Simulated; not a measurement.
Computed results, one entry a study.

**Convergence of a linear-scaling basis for GaN(111) slab, H on both faces (54 atoms)**

The cell holds 54 atoms: 18 Ga, 18 N and 18 H. Its edges and angles: a = 9.546 Å, b = 9.546 Å, c = 17.828 Å, α = 90.0°, β = 90.0°, γ = 120.0°. It derives from GaN (zinc-blende). zinc-blende GaN (a = 4.5 A), (111) slab of 4 atomic planes, 3 x 3 surface cells, H on the broken bonds of both faces, 12 A of vacuum; displaced by a Gaussian of 0.02 A. Regions: slab, 36 atoms (18 Ga and 18 N); hydrogen, 18 atoms (18 H). Vacuum lies along c.

| Item | Value |
| --- | --- |
| method | Kohn-Sham DFT, PBE, PAW (set soft_2), plane waves (and 3 further levels or steps) |
| program | unnamed code |
| settings of one run | cutoff 420 eV, 2×2×1 k-mesh, Fermi-Dirac occupations, smearing width 0.025 eV, threads 4, repeats 1×1×1, PAW set soft 2 |
| cost | 12 runs, 13 min in all on 4 threads of Intel Xeon Platinum 8488C (Sapphire Rapids), shared host (the runs of this entry) |
| notes | The program’s warnings: xc potential rough in thin density. The geometry was built by rule, was displaced at random and isn’t relaxed at this level: its force components are 0.97 eV/Å r.m.s. Beside vacuum, support functions can miss their usual error bounds without a warning. |
| free energy per atom | -1394.5237 eV/atom |
| r.m.s. force component | 0.9735 eV/Å |
| spacing of highest filled and lowest empty level | 1.477 eV |
| wall time of the 12 DFT runs | 13 min |

Against plane waves at 750 eV, the forces differ by 0.9 meV/Å (0.092 %) with support functions medium, and by 0.49 meV/Å in the closest run (support functions high). At 54 atoms the fastest of the runs at a preset level, support functions low, takes 1.3 times the time of plane waves, in 11 SCF cycles against 9.

[Hosts, paths, dates, database ids (printed as entryN), source tags and the programs' standing remarks are cut or masked in the printed files.]
